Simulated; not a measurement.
# CoSi2/CaF2/CoSi2: conductance against the thickness of the layer, part 5 of 6

How fast does the current through CoSi2/CaF2/CoSi2 fall with each added layer? Both electrodes are CoSi2 fluorite(111); the barrier is CaF2 fluorite(111) (whole trilayers). In the first transport cell, after relaxation, the nearest pair of electrode and barrier is Si–F at 3.02 Å, along the normal, too long for a bond, at the lower face and Si–F at 3.02 Å, along the normal, too long for a bond, at the upper one. A gap without bonds adds to the barrier. All share a net of side 3.79 Å, which strains the lower electrode by +0.0 % and the barrier by -2.7 %, against typed lattice constants near PBE's. The first steps treat the bulk electrodes alone.

PBE DFT, plane waves, PAW files (the session's first sound run).

So far, transmission at the Fermi level (a spin, zone mean): step 4 (the open system: T(E)) 5.1e-8; step 5 (conductance on a fine mesh, atomic planes in the barrier 6, gap between the …) 4.7e-6; step 6 (conductance on a fine mesh, 61 atoms) 5.1e-8. Also channels of the lower lead: step 4 1.27; step 6 1.31.

## (7) Conductance on a fine mesh, atomic planes in the barrier 12, gap between the electrodes 17.55 Å

Level of this step: PBE DFT, plane waves, PAW files; ballistic transmission by layer matching between semi-infinite leads.

System of this step: CoSi2/CaF2/CoSi2. The cell holds 64 atoms: 18 Co, 34 Si, 8 F and 4 Ca. Cell: a = 3.790 Å, b = 3.790 Å, c = 82.357 Å, α = 90.0°, β = 90.0°, γ = 120.0°. Regions: left electrode, 26 atoms (9 Co and 17 Si); barrier, 12 atoms (8 F and 4 Ca); right electrode, 26 atoms (17 Si and 9 Co). Vacuum lies along c.

Barrier layers are added or taken out in the middle, and the relaxed faces stay.

input.yaml

```yaml
crystal:
  lattice:
    - [3.79, 0.0, 0.0]
    - [-1.895, 3.2822362803, 0.0]
    - [0.0, 0.0, 82.3572660184]
  atoms:
    - { symbol: Co, position: [0.66666667, 0.33333333, 0.0849955364] }
    - { symbol: Si, position: [0.0, 0.0, 0.0943574605] }
    - { symbol: Si, position: [0.66666667, 0.33333333, 0.1131729612] }
    - { symbol: Co, position: [0.0, 0.0, 0.1225348854] }
    - { symbol: Si, position: [0.33333333, 0.66666667, 0.1318968095] }
    - { symbol: Si, position: [0.0, 0.0, 0.1507123102] }
    - { symbol: Co, position: [0.33333333, 0.66666667, 0.1600742344] }
    - { symbol: Si, position: [0.66666667, 0.33333333, 0.1694361585] }
    - { symbol: Si, position: [0.33333333, 0.66666667, 0.1882516592] }
    - { symbol: Co, position: [0.66666667, 0.33333333, 0.1976135834] }
    - { symbol: Si, position: [0.0, 0.0, 0.2069755075] }
    - { symbol: Si, position: [0.66666667, 0.33333333, 0.2257910082] }
    - { symbol: Co, position: [0.0, 0.0, 0.2351529323] }
    - { symbol: Si, position: [0.33333333, 0.66666667, 0.2445148565] }
    - { symbol: Si, position: [0.0, 0.0, 0.2633303572] }
    - { symbol: Co, position: [0.33333333, 0.66666667, 0.2726922813] }
    - { symbol: Si, position: [0.66666667, 0.33333333, 0.2820542055] }
    - { symbol: Si, position: [0.33333333, 0.66666667, 0.3008697062] }
    - { symbol: Co, position: [0.66666667, 0.33333333, 0.3102316303] }
    - { symbol: Si, position: [0.0, 0.0, 0.3195935545] }
    - { symbol: Si, position: [0.66666667, 0.33333333, 0.3384090552] }
    - { symbol: Co, position: [0.0, 0.0, 0.3477709793] }
    - { symbol: Si, position: [0.33333333, 0.66666667, 0.3571329034] }
    - { symbol: Si, position: [0.0, 0.0, 0.3759484042] }
    - { symbol: Co, position: [0.33333333, 0.66666667, 0.3853103283] }
    - { symbol: Si, position: [0.66666667, 0.33333333, 0.3934578164] }
    - { symbol: F, position: [0.66666667, 0.33333333, 0.4301520347] }
    - { symbol: Ca, position: [0.0, 0.0, 0.4404749576] }
    - { symbol: F, position: [0.33333333, 0.66666667, 0.4506950456] }
    - { symbol: F, position: [0.0, 0.0, 0.4699487924] }
    - { symbol: Ca, position: [0.33333333, 0.66666667, 0.4801609652] }
    - { symbol: F, position: [0.66666667, 0.33333333, 0.4903730992] }
    - { symbol: F, position: [0.33333333, 0.66666667, 0.5096268668] }
    - { symbol: Ca, position: [0.66666667, 0.33333333, 0.5198390396] }
    - { symbol: F, position: [0.0, 0.0, 0.5300511736] }
    - { symbol: F, position: [0.66666667, 0.33333333, 0.5493049412] }
    - { symbol: Ca, position: [0.0, 0.0, 0.5595250112] }
    - { symbol: F, position: [0.33333333, 0.66666667, 0.5698479522] }
    - { symbol: Si, position: [0.33333333, 0.66666667, 0.606542183] }
    - { symbol: Co, position: [0.66666667, 0.33333333, 0.6146896717] }
    - { symbol: Si, position: [0.0, 0.0, 0.6240515958] }
    - { symbol: Si, position: [0.66666667, 0.33333333, 0.6428670966] }
    - { symbol: Co, position: [0.0, 0.0, 0.6522290207] }
    - { symbol: Si, position: [0.33333333, 0.66666667, 0.6615909448] }
    - { symbol: Si, position: [0.0, 0.0, 0.6804064455] }
    - { symbol: Co, position: [0.33333333, 0.66666667, 0.6897683697] }
    - { symbol: Si, position: [0.66666667, 0.33333333, 0.6991302938] }
    - { symbol: Si, position: [0.33333333, 0.66666667, 0.7179457945] }
    - { symbol: Co, position: [0.66666667, 0.33333333, 0.7273077187] }
    - { symbol: Si, position: [0.0, 0.0, 0.7366696428] }
    - { symbol: Si, position: [0.66666667, 0.33333333, 0.7554851435] }
    - { symbol: Co, position: [0.0, 0.0, 0.7648470677] }
    - { symbol: Si, position: [0.33333333, 0.66666667, 0.7742089918] }
    - { symbol: Si, position: [0.0, 0.0, 0.7930244925] }
    - { symbol: Co, position: [0.33333333, 0.66666667, 0.8023864166] }
    - { symbol: Si, position: [0.66666667, 0.33333333, 0.8117483408] }
    - { symbol: Si, position: [0.33333333, 0.66666667, 0.8305638415] }
    - { symbol: Co, position: [0.66666667, 0.33333333, 0.8399257656] }
    - { symbol: Si, position: [0.0, 0.0, 0.8492876898] }
    - { symbol: Si, position: [0.66666667, 0.33333333, 0.8681031905] }
    - { symbol: Co, position: [0.0, 0.0, 0.8774651146] }
    - { symbol: Si, position: [0.33333333, 0.66666667, 0.8868270388] }
    - { symbol: Si, position: [0.0, 0.0, 0.9056425395] }
    - { symbol: Co, position: [0.33333333, 0.66666667, 0.9150044636] }
kpoints:
  mp_grid: { grid: [8, 8, 1] }
scf:
  occupations: { method: fermi_dirac, width: 0.1 }
  max_iter: 150
hamiltonian:
  xc: pbe
output:
  transmission:
    kmesh: [24, 24]
    e_range: [-0.26, 0.27]
    de: 0.0375
    leads: [[11, 14], [50, 53]]
```

Launch:

```
> dft run input.yaml --threads 8 --pin off --max-ram 24576MiB --backend cpu --events-out ev --progress --plain --runs-dir out
```

Numbers of over 12 decimals in the logs are rounded to 6 here.

Output:

```text
[...]
Crystal: 64 atoms, lattice volume = 1024.498 Å³
Basis set: ecut = 420 eV, 20087 PW (Γ)
Bands: 333, of which v1, the nominal top of the filled ones, is band 269 counted from 1 (268 counted from 0)
Symmetry: 12 space group operations
[...]
k-points: 10 of 64
[...]
channels       : 1.307292e0 a spin
[...]
slowest decay  : 0.0874 /Å at (0.3333, 0.2083)
[...]
filled         : 10.9 meV over the level at which it is neutral
    channels       : 1.307292e0 a spin
[...]
slowest decay  : 0.0874 /Å at (0.3333, 0.2083)
  junction   : crystal 0 to crystal 1, 20.91 to 61.44 Å
    transmission   : 8.596894e-10 a spin
[...]
resistance     : 1.8517e6 Ω µm² beyond half of each lead's own
[key lines of the parts left out:]
SCF converged after 12 iterations
Free energy (F): -127665.569814 eV
Fermi energy:    8.723981 eV
```

Run time: 3.3 min. Hardware: 8 threads of Arm Neoverse V1, shared host; peak memory 13 GiB; 22 min of CPU time.

G = 5.4e5 S/m² (1/G = 1.9e6 Ω µm²), 0.016 times the step before of this kind. Apart from band edges and resonances, the largest error estimate is 6.3 %, from the mesh across the current. For edges and narrow resonances that could lie between the energies solved the program puts 24 %, while dropping every other energy moves G by 0 %. In the worse lead the potential repeats within 6.9 meV, which the program lets pass.

## (8) Conductance on a fine mesh, atomic planes in the barrier 18, gap between the electrodes 24.08 Å

System of this step: CoSi2/CaF2/CoSi2. The cell holds 70 atoms: 18 Co, 34 Si, 12 F and 6 Ca. Its edges and angles: a = 3.790 Å, b = 3.790 Å, c = 88.893 Å, α = 90.0°, β = 90.0°, γ = 120.0°. Regions: left electrode, 26 atoms (9 Co and 17 Si); barrier, 18 atoms (12 F and 6 Ca); right electrode, 26 atoms (17 Si and 9 Co). Vacuum lies along c.

Barrier layers are added or taken out in the middle, and the relaxed faces stay.

input.yaml

```yaml
crystal:
  lattice:
    - [3.79, 0.0, 0.0]
    - [-1.895, 3.2822362803, 0.0]
    - [0.0, 0.0, 88.8928214716]
  atoms:
    - { symbol: Co, position: [0.66666667, 0.33333333, 0.0787465161] }
    - { symbol: Si, position: [0.0, 0.0, 0.0874201353] }
    - { symbol: Si, position: [0.66666667, 0.33333333, 0.1048522875] }
    - { symbol: Co, position: [0.0, 0.0, 0.1135259066] }
    - { symbol: Si, position: [0.33333333, 0.66666667, 0.1221995258] }
    - { symbol: Si, position: [0.0, 0.0, 0.139631678] }
    - { symbol: Co, position: [0.33333333, 0.66666667, 0.1483052971] }
    - { symbol: Si, position: [0.66666667, 0.33333333, 0.1569789163] }
    - { symbol: Si, position: [0.33333333, 0.66666667, 0.1744110685] }
    - { symbol: Co, position: [0.66666667, 0.33333333, 0.1830846876] }
    - { symbol: Si, position: [0.0, 0.0, 0.1917583068] }
    - { symbol: Si, position: [0.66666667, 0.33333333, 0.209190459] }
    - { symbol: Co, position: [0.0, 0.0, 0.2178640782] }
    - { symbol: Si, position: [0.33333333, 0.66666667, 0.2265376973] }
    - { symbol: Si, position: [0.0, 0.0, 0.2439698495] }
    - { symbol: Co, position: [0.33333333, 0.66666667, 0.2526434687] }
    - { symbol: Si, position: [0.66666667, 0.33333333, 0.2613170878] }
    - { symbol: Si, position: [0.33333333, 0.66666667, 0.27874924] }
    - { symbol: Co, position: [0.66666667, 0.33333333, 0.2874228592] }
    - { symbol: Si, position: [0.0, 0.0, 0.2960964783] }
    - { symbol: Si, position: [0.66666667, 0.33333333, 0.3135286305] }
    - { symbol: Co, position: [0.0, 0.0, 0.3222022497] }
    - { symbol: Si, position: [0.33333333, 0.66666667, 0.3308758688] }
    - { symbol: Si, position: [0.0, 0.0, 0.3483080211] }
    - { symbol: Co, position: [0.33333333, 0.66666667, 0.3569816402] }
    - { symbol: Si, position: [0.66666667, 0.33333333, 0.3645301107] }
    - { symbol: F, position: [0.66666667, 0.33333333, 0.398526506] }
    - { symbol: Ca, position: [0.0, 0.0, 0.4080904696] }
    - { symbol: F, position: [0.33333333, 0.66666667, 0.4175591589] }
    - { symbol: F, position: [0.0, 0.0, 0.4353973366] }
    - { symbol: Ca, position: [0.33333333, 0.66666667, 0.4448586927] }
    - { symbol: F, position: [0.66666667, 0.33333333, 0.4543200127] }
    - { symbol: F, position: [0.33333333, 0.66666667, 0.4721582097] }
    - { symbol: Ca, position: [0.66666667, 0.33333333, 0.4816195657] }
    - { symbol: F, position: [0.0, 0.0, 0.4910808858] }
    - { symbol: F, position: [0.66666667, 0.33333333, 0.5089190827] }
    - { symbol: Ca, position: [0.0, 0.0, 0.5183804388] }
    - { symbol: F, position: [0.33333333, 0.66666667, 0.5278417589] }
    - { symbol: F, position: [0.0, 0.0, 0.5456799558] }
    - { symbol: Ca, position: [0.33333333, 0.66666667, 0.5551413119] }
    - { symbol: F, position: [0.66666667, 0.33333333, 0.5646026319] }
    - { symbol: F, position: [0.33333333, 0.66666667, 0.5824408289] }
    - { symbol: Ca, position: [0.66666667, 0.33333333, 0.5919095015] }
    - { symbol: F, position: [0.0, 0.0, 0.6014734818] }
    - { symbol: Si, position: [0.0, 0.0, 0.6354698887] }
    - { symbol: Co, position: [0.33333333, 0.66666667, 0.6430183598] }
    - { symbol: Si, position: [0.66666667, 0.33333333, 0.6516919789] }
    - { symbol: Si, position: [0.33333333, 0.66666667, 0.6691241312] }
    - { symbol: Co, position: [0.66666667, 0.33333333, 0.6777977503] }
    - { symbol: Si, position: [0.0, 0.0, 0.6864713695] }
    - { symbol: Si, position: [0.66666667, 0.33333333, 0.7039035217] }
    - { symbol: Co, position: [0.0, 0.0, 0.7125771408] }
    - { symbol: Si, position: [0.33333333, 0.66666667, 0.72125076] }
    - { symbol: Si, position: [0.0, 0.0, 0.7386829122] }
    - { symbol: Co, position: [0.33333333, 0.66666667, 0.7473565313] }
    - { symbol: Si, position: [0.66666667, 0.33333333, 0.7560301505] }
    - { symbol: Si, position: [0.33333333, 0.66666667, 0.7734623027] }
    - { symbol: Co, position: [0.66666667, 0.33333333, 0.7821359218] }
    - { symbol: Si, position: [0.0, 0.0, 0.790809541] }
    - { symbol: Si, position: [0.66666667, 0.33333333, 0.8082416932] }
    - { symbol: Co, position: [0.0, 0.0, 0.8169153124] }
    - { symbol: Si, position: [0.33333333, 0.66666667, 0.8255889315] }
    - { symbol: Si, position: [0.0, 0.0, 0.8430210837] }
    - { symbol: Co, position: [0.33333333, 0.66666667, 0.8516947029] }
    - { symbol: Si, position: [0.66666667, 0.33333333, 0.860368322] }
    - { symbol: Si, position: [0.33333333, 0.66666667, 0.8778004742] }
    - { symbol: Co, position: [0.66666667, 0.33333333, 0.8864740934] }
    - { symbol: Si, position: [0.0, 0.0, 0.8951477125] }
    - { symbol: Si, position: [0.66666667, 0.33333333, 0.9125798647] }
    - { symbol: Co, position: [0.0, 0.0, 0.9212534839] }
kpoints:
  mp_grid: { grid: [8, 8, 1] }
scf:
  occupations: { method: fermi_dirac, width: 0.1 }
  max_iter: 150
hamiltonian:
  xc: pbe
output:
  transmission:
    kmesh: [24, 24]
    e_range: [-0.26, 0.27]
    de: 0.0375
    leads: [[11, 14], [56, 59]]
```

Output:

```text
[...]
Crystal: 70 atoms, lattice volume = 1105.798 Å³
Basis set: ecut = 420 eV, 21693 PW (Γ)
Bands: 363, of which v1, the nominal top of the filled ones, is band 293 counted from 1 (292 counted from 0)
Symmetry: 12 space group operations
[...]
k-points: 10 of 64
[...]
channels       : 1.307292e0 a spin
[...]
slowest decay  : 0.0876 /Å at (0.3333, 0.2083)
[...]
filled         : 11.0 meV over the level at which it is neutral
    channels       : 1.307292e0 a spin
[...]
slowest decay  : 0.0876 /Å at (0.3333, 0.2083)
  junction   : crystal 0 to crystal 1, 20.91 to 67.98 Å
    transmission   : 3.730147e-13 a spin
[...]
resistance     : 4.2980e9 Ω µm² beyond half of each lead's own
[key lines of the parts left out:]
SCF converged after 12 iterations
Free energy (F): -134545.143818 eV
Fermi energy:    8.613122 eV
```

Elapsed: 4 min, on 8 threads; peak memory 14 GiB; 27 min of CPU time.

One spin. Table of transmission, zone mean by energy, zero at the Fermi level:

```tsv
energy (eV)	transmission, zone mean
-0.260	2.2e-13
-0.223	2.4e-13
-0.185	2.6e-13
-0.147	2.8e-13
-0.110	3.0e-13
-0.072	3.2e-13
-0.035	3.5e-13
0.003	3.7e-13
0.040	4.0e-13
0.077	4.4e-13
0.115	4.7e-13
0.152	5.1e-13
0.190	5.6e-13
0.228	6.0e-13
0.265	6.6e-13
```

G = 233 S/m² (1/G = 4.3e9 Ω µm²), 4.3e-4 times the step before of this kind. The largest error estimate is 13 %, from the mesh across the current. In the worse lead the potential repeats within 6.9 meV, which the program lets pass.

(Continued in part 6 of 6.)

[Logs are printed without paths, hosts, clocks, repeated set-up lines and the standing remarks that a program may print on its own settings, such as how far it seeks lower states.]

[Hosts, paths, dates, database ids (printed as entryN), source tags and the programs' standing remarks are cut or masked in the printed files.]
